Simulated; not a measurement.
# Dielectric response of Li2S (110) films, part 2 of 2

Aim: the electronic and static ε of antifluorite Li2S (110) from films of several thicknesses in a field.

Plane-wave DFT, PBE, built-in PAW (the session's first sound run).

So far, electron affinity, upper face (eV): step 2 (relaxing the slab, 12 atoms, units 4) 1.79; step 9 (18 atoms, units 6) 1.81; step 13 (27 atoms, units 9) 1.92.

### 15. Atoms held, 27 atoms, units 9, field -0.05 V/Å

input.yaml

```yaml
crystal:
  lattice:
    - [4.04465079, 0.0, 0.0]
    - [0.0, 5.72, 0.0]
    - [0.0, 0.0, 34.1786031535]
  atoms:
    - { symbol: S, position: [0.5, 0.5, 0.2656653126] }
    - { symbol: Li, position: [0.0, 0.7228498754, 0.2678883411] }
    - { symbol: Li, position: [0.0, 0.2771501246, 0.2678883411] }
    - { symbol: S, position: [0.0, 0.0, 0.3218975195] }
    - { symbol: Li, position: [0.5, 0.2521726869, 0.3231142437] }
    - { symbol: Li, position: [0.5, 0.7478273131, 0.3231142437] }
    - { symbol: S, position: [0.5, 0.5, 0.3825142011] }
    - { symbol: Li, position: [0.0, 0.7492859523, 0.3819613431] }
[... 15 atom lines left out ...]
    - { symbol: Li, position: [0.5, 0.7478273125, 0.6768857561] }
    - { symbol: S, position: [0.5, 0.5, 0.7343346873] }
    - { symbol: Li, position: [0.0, 0.7228498757, 0.7321116587] }
    - { symbol: Li, position: [0.0, 0.2771501243, 0.7321116587] }
kpoints:
  mp_grid: { grid: [6, 6, 1] }
hamiltonian:
  xc: pbe
scf:
  occupations: { method: fixed }
  convergence: { dr2_threshold: 1.0e-10 }
efield:
  axis: 3
  dipole_correction: true
  ramp_position: 0.97
  ramp_width: 0.06
  amplitude: -0.05
output:
  write_potential: true
  write_density: true
  volumetric_format: npy
```

Command:

```sh
> dft run input.yaml --threads 4 --pin off --max-ram 12288MiB --backend cpu --events-out ev --progress --plain --runs-dir out
```

Wall time 51 s (4 threads of Arm Neoverse V1, shared host); peak memory 2.1 GiB.

The dipole is -0.0905 e·Å, and the gap on the mesh 3.425 eV.

### 16. Response with the atoms held, 27 atoms, units 9

This step: plane-wave DFT, PBE, built-in PAW; response to a field along the normal, atoms held.

Local field over the applied field, running mean. From the potentials at -0.05 and 0.05 V/Å; running mean over 2.022 Å, taken twice. Table of local field over applied field by z:

z (Å), local field over applied field and a bar from the least value:
```
        5      0.993 ##############################
        6      0.954 #############################
        7      0.813 #######################
        8      0.547 #############
        9      0.300 ###
       10      0.215 
       11      0.244 #
       12      0.266 ##
       13      0.260 ##
       14      0.254 #
       15      0.257 ##
       16      0.259 ##
       17      0.259 ##
       18      0.259 ##
       19      0.257 ##
       20      0.254 #
       21      0.258 ##
       22      0.266 ##
       23      0.250 #
       24      0.217 
       25      0.272 ##
       26      0.496 ###########
       27      0.772 #####################
       28      0.939 ############################
       29      0.989 ##############################
```

The induced dipole is that of a conductor 14.15 Å thick.

### 17. Field on, atoms free, 27 atoms, units 9, field 0.05 V/Å

This step: plane-wave DFT, PBE, built-in PAW.

The same pair of relaxations in the field for this thickness.

input.yaml, as its differences from that of step 15:

```diff
@@ -45,3 +45,6 @@
   ramp_width: 0.06
-  amplitude: -0.05
+  amplitude: 0.05
+relax:
+  f_tol: 0.0006
+  max_steps: 70
 output:
```

Run time: 97 s. Hardware: 4 threads; peak memory 1.8 GiB; 6.4 min of CPU time.

No atom moved by 0.005 Å in the relaxation.

The relaxation took 4 steps and lowered the energy by 4.2e-4 eV; the largest force on the free atoms ends at 1.0e-4 eV/Å.

The dipole is 0.107 e·Å, and the gap on the mesh 3.481 eV.

### 18. Relaxing in the field, 27 atoms, units 9, field -0.05 V/Å

input.yaml, as its differences from that of step 17:

```diff
@@ -45,3 +45,3 @@
   ramp_width: 0.06
-  amplitude: 0.05
+  amplitude: -0.05
 relax:
```

The job ended after 1.7 min (4 threads; peak memory 1.8 GiB; 6.7 min of CPU time).

Hardly anything moved in the relaxation; the energy changed by under 0.2 meV an atom.

The relaxation took 4 steps and lowered the energy by 4.2e-4 eV; the largest force on the free atoms ends at 1.0e-4 eV/Å.

The dipole is -0.107 e·Å, and the gap on the mesh 3.481 eV.

### 19. Response with the atoms relaxed, 27 atoms, units 9

This step: plane-wave DFT, PBE, built-in PAW; response to a field along the normal, atoms relaxed.

This step gave:

| Quantity | Value |
| --- | --- |
| equivalent conductor thickness p/(ε₀AE) | 16.80 Å |
| inner field over outer field | 0.1286 |
| local ε in the middle | 7.774 |

Local field over the applied field, running mean. From the potentials at -0.05 and 0.05 V/Å; running mean over 2.022 Å, taken twice. Table of local field over applied field by z:

```csv
z (Å),local field over applied field
5,0.993
6,0.944
7,0.741
8,0.427
9,0.155
10,0.0679
11,0.134
12,0.150
13,0.122
14,0.121
15,0.132
16,0.130
17,0.126
18,0.130
19,0.133
20,0.122
21,0.120
22,0.147
23,0.145
24,0.0727
25,0.120
26,0.371
27,0.693
28,0.919
29,0.989
```

The induced dipole is that of a conductor 16.80 Å thick.

### 20. Electronic ε from the series

This step: plane-wave DFT, PBE, built-in PAW; permittivity from the thickness series, atoms held.

Each added layer adds t(1 − 1/ε) to the dipole term, so the slope against thickness gives ε without a choice of where the film ends.

Numbers from this step:

```yaml
slope: 0.7399
intercept_of_the_fit: 2.298 Å
eps_of_the_interior: 3.845
```

Equivalent conductor thickness against distance between the outer atoms:

```csv
distance between the outer atoms (Å),equivalent conductor thickness (Å)
5.92,6.68
9.97,9.67
16.02,14.2
```

By hand, from the thinnest and the thickest film: slope = (14.152 − 6.678) / (16.018 − 5.917) = 0.740, so ε = 1/(1 − 0.740) = 3.85.

### 21. Static ε from the series

This step: plane-wave DFT, PBE, built-in PAW; permittivity from the thickness series, atoms relaxed.

The same fit for the relaxed films. The nearer its slope lies to 1, the more ε hangs on small errors.

This step gave:

```
slope                : 0.8734
intercept of the fit : 2.806 Å
ε of the interior    : 7.900
```

Equivalent conductor thickness against distance between the outer atoms:

```csv
distance between the outer atoms (Å),equivalent conductor thickness (Å)
5.92,7.97
16.02,16.8
```

By hand, from the thinnest and the thickest film: slope = (16.797 − 7.975) / (16.018 − 5.917) = 0.873, so ε = 1/(1 − 0.873) = 7.90. One nm of such a film has the capacitance of 3.9/7.90 = 0.49 nm of SiO₂ (its equivalent oxide thickness).

### 22. The bulk crystal

This step: plane-wave DFT, PBE, built-in PAW.

System of this step: antifluorite Li2S. The structure is cubic, space group Fm-3m (No. 225). Conventional cell: a = 5.720 Å, b = 5.720 Å, c = 5.720 Å, α = 90.00°, β = 90.00°, γ = 90.00°. Nearest to S lie 8 Li at 2.48 Å. Nearest to Li lie 4 S at 2.48 Å. Farther neighbours and most contacts between anions are not listed.

Band edges are better read in the bulk than in a thin slab, where confinement and surface states shift them. The bulk run gives them against its mean potential.

input.yaml

```yaml
crystal:
  lattice:
    - [0.0, 2.86, 2.86]
    - [2.86, 0.0, 2.86]
    - [2.86, 2.86, 0.0]
  atoms:
    - { symbol: S, position: [0.0, 0.0, 0.0] }
    - { symbol: Li, position: [0.25, 0.25, 0.25] }
    - { symbol: Li, position: [0.75, 0.75, 0.75] }
kpoints:
  mp_grid: { grid: [8, 8, 8] }
  band_path: { path: [VBM, CBM], npoints: 1 }
hamiltonian:
  xc: pbe
scf:
  occupations: { method: fixed }
  convergence: { dr2_threshold: 1.0e-09 }
output:
  eigenvalues: true
checkpoint:
  write: bulk.run
  compress: false
  write_wavefunctions: false
```

Elapsed: 0.76 s, on 4 threads; peak memory 0.27 GiB; 2.1 s of CPU time.

This step gave:

| Quantity | Value |
| --- | --- |
| gap on the k-mesh | 3.398 eV |
| gap along the path | 3.398 eV |
| smallest direct gap along the path | 4.207 eV |
| gap, the smaller of path and mesh | 3.398 eV |

The gap is 3.40 eV.

### 23. Band edges against the vacuum, levels PBE

This step: plane-wave DFT, PBE, built-in PAW; band edges against the vacuum, bulk levels by PBE.

System of this step: Li2S (110), 9 units. The cell holds 27 atoms: 9 S and 18 Li. Its edges and angles: a = 4.045 Å, b = 5.720 Å, c = 34.179 Å, α = 90.0°, β = 90.0°, γ = 90.0°. It derives from Li2S (antifluorite Li2S). Vacuum lies along c.

The averaged potential in the middle of the thickest slab ties the bulk's levels to the vacuum level.

align.yaml

```yaml
surface:
  bulk: { run: bulk.run }
  slab: { run: rel9.run, axis: 3 }
  face: plus
  period: 2.02233
```

Command:

```sh
> dft align-bands align.yaml -- --threads 4 --pin off
```

Wall time 0.06 s (4 threads).

This step gave:

* ionisation energy: 5.442 eV
* electron affinity: 2.044 eV
* slab level shift: 0.01362 eV

Check by hand: ionisation energy less affinity, 5.44 − (2.04) = 3.40 eV, is the bulk gap at this level.

The program warns that the averaged potential varies by 0.01 eV in the slab's middle, which these edges carry as an error.

### 24. The bulk with HSE06

This step: plane-wave DFT, HSE06, built-in PAW.

System of this step: antifluorite Li2S. The structure is cubic, space group Fm-3m (No. 225). The conventional cell has a = 5.720 Å, b = 5.720 Å, c = 5.720 Å, α = 90.00°, β = 90.00°, γ = 90.00°. S has 8 Li at 2.48 Å nearest. Li has 4 S at 2.48 Å nearest. Farther neighbours and most contacts between anions are not listed.

A hybrid functional removes part of the gap error, and is affordable in the small bulk cell.

input.yaml, the sections that differ from step 22:

```yaml
kpoints:
  mp_grid: { grid: [6, 6, 6] }
hamiltonian:
  xc: hse06
scf:
  occupations: { method: fixed }
  convergence: { dr2_threshold: 1.0e-08 }
checkpoint:
  write: bulk-hse.run
  compress: false
  write_wavefunctions: false
# crystal, output: as in step 22
```

Command:

```sh
> dft run input.yaml --threads 4 --pin off --max-ram 12288MiB --backend cpu --events-out ev --progress --plain --runs-dir out
```

Elapsed: 4.3 s, on 4 threads; peak memory 1.1 GiB.

Numbers from this step:

* gap on the k-mesh: 4.344 eV

The gap is 4.34 eV.

### 25. Band edges against the vacuum, levels HSE06

This step: plane-wave DFT, PBE, built-in PAW; band edges against the vacuum, bulk levels by HSE06.

System of this step: Li2S (110), 9 units. The cell holds 27 atoms: 9 S and 18 Li. Cell: a = 4.045 Å, b = 5.720 Å, c = 34.179 Å, α = 90.0°, β = 90.0°, γ = 90.0°. It derives from Li2S (antifluorite Li2S). Vacuum lies along c.

The same line-up with the hybrid's levels.

align.yaml

```yaml
surface:
  bulk: { run: bulk.run, levels_from: { run: bulk-hse.run } }
  slab: { run: rel9.run, axis: 3 }
  face: plus
  period: 2.02233
```

Command:

```sh
> dft align-bands align.yaml -- --threads 4 --pin off
```

The job ended after 0.08 s (4 threads).

This step gave:

```yaml
ionisation_energy: 6.153 eV
electron_affinity: 1.810 eV
```

Check by hand: ionisation energy less affinity, 6.15 − (1.81) = 4.34 eV, is the bulk gap at this level.

The program warns that the averaged potential varies by 0.01 eV in the slab's middle, which these edges carry as an error.

### 26. The same run with other settings

This step: plane-wave DFT, PBE, built-in PAW.

System of this step: Li2S (110), 4 units. The cell holds 12 atoms: 4 S and 8 Li. Cell: a = 4.045 Å, b = 5.720 Å, c = 24.067 Å, α = 90.0°, β = 90.0°, γ = 90.0°. It derives from Li2S (antifluorite Li2S). Vacuum lies along c.

An input spoilt on purpose, to show how the run answers: it repeats the earlier run at 0.05 V/Å, 4 units with scf.max_iter to 3.

input.yaml

```yaml
crystal:
  lattice:
    - [4.04465079, 0.0, 0.0]
    - [0.0, 5.72, 0.0]
    - [0.0, 0.0, 24.0669761826]
  atoms:
    - { symbol: S, position: [0.5, 0.5, 0.377069751] }
    - { symbol: Li, position: [0.0, 0.7229570708, 0.3796633694] }
    - { symbol: Li, position: [0.0, 0.2770429292, 0.3796633694] }
    - { symbol: S, position: [0.0, 0.0, 0.4557444502] }
    - { symbol: Li, position: [0.5, 0.2513921011, 0.4583795216] }
    - { symbol: Li, position: [0.5, 0.7486078989, 0.4583795216] }
    - { symbol: S, position: [0.5, 0.5, 0.5442555536] }
    - { symbol: Li, position: [0.0, 0.7513920997, 0.5416204775] }
    - { symbol: Li, position: [0.0, 0.2486079003, 0.5416204775] }
    - { symbol: S, position: [0.0, 0.0, 0.6229302508] }
    - { symbol: Li, position: [0.5, 0.2229570731, 0.6203366288] }
    - { symbol: Li, position: [0.5, 0.7770429269, 0.6203366288] }
kpoints:
  mp_grid: { grid: [6, 6, 1] }
hamiltonian:
  xc: pbe
scf:
  occupations: { method: fixed }
  convergence: { dr2_threshold: 1.0e-10 }
  max_iter: 3
efield:
  axis: 3
  dipole_correction: true
  ramp_position: 0.97
  ramp_width: 0.06
  amplitude: 0.05
output:
  write_potential: true
  write_density: true
  volumetric_format: npy
```

Command:

```sh
> dft run input.yaml --threads 4 --pin off --max-ram 12288MiB --backend cpu --events-out ev --progress --plain --runs-dir out
```

Run time: 11 s. Hardware: 4 threads; peak memory 0.8 GiB.

The program's message: “Error: did not converge after 3 iterations: dr2 = 1.70e-1 (threshold 1.00e-10), under the density mixer `broyden`, which `scf.mixing.algorithm: auto` chose by the deck's other keys (type `scf.mixing.a …”

The fault put into the input: too few SCF iterations.

### 27. A changed input: scf.mixing.algorithm = "msr1" and scf.mixing.beta = 0.9

Another changed input: it repeats the earlier run at 0.05 V/Å, 4 units with scf.mixing.algorithm to msr1 and scf.mixing.beta to 0.9.

input.yaml, as its differences from that of step 26:

```diff
@@ -25,3 +25,3 @@
   convergence: { dr2_threshold: 1.0e-10 }
-  max_iter: 3
+  mixing: { algorithm: msr1, beta: 0.9 }
 efield:
```

Elapsed: 12 s, on 4 threads; peak memory 0.96 GiB.

This step gave:

```yaml
gap_on_the_k_mesh: 3.594 eV
dipole_along_the_normal: 0.04269 e·Å
```

```csv
quantity,this run,earlier run,difference
dipole along the normal (e·Å),0.04269,0.04269,1.8e-6
gap on the k-mesh (eV),3.594,3.594,-3.4e-6
```

Nothing in the table moves by 0.01 in its unit (for the dipole 0.5 % and 5e-5 e·Å).

### 28. Results

```json
{
  "electronic ε from the thickness series": "3.85",
  "static ε from the thickness series": "7.90",
  "local electronic ε, middle of 9 units": "3.86",
  "ionisation energy, levels by PBE": "5.44 eV",
  "electron affinity, levels by PBE": "2.04 eV",
  "ionisation energy, levels by HSE06": "6.15 eV",
  "electron affinity, levels by HSE06": "1.81 eV"
}
```

In words: The films give an electronic ε of 3.85 and a static ε of 7.90. The slope of the series and the field inside the thickest film give 3.85 and 3.86, in agreement. Ions raise ε from 3.85 to 7.90. The static value rests on two thicknesses alone. HSE06 levels deepen the valence edge by 0.71 eV on the same PBE surface dipole. The alignment warns that the averaged potential still varies by 0.01 eV in the slab's middle, which the band edges carry as an error. The in-plane lattice constants are held at typed bulk values. Semilocal functionals tend to overestimate the electronic ε a little.

[Logs are printed without paths, hosts, clocks, repeated set-up lines and the standing remarks that a program may print on its own settings, such as how far it seeks lower states.]

[Hosts, paths, dates, database ids (printed as entryN), source tags and the programs' standing remarks are cut or masked in the printed files.]

[Maps of the electrostatic potential energy from the program leave out the sawtooth potential of an applied field or a dipole correction, so their vacuum need not be flat; planar profiles and work functions include it.]
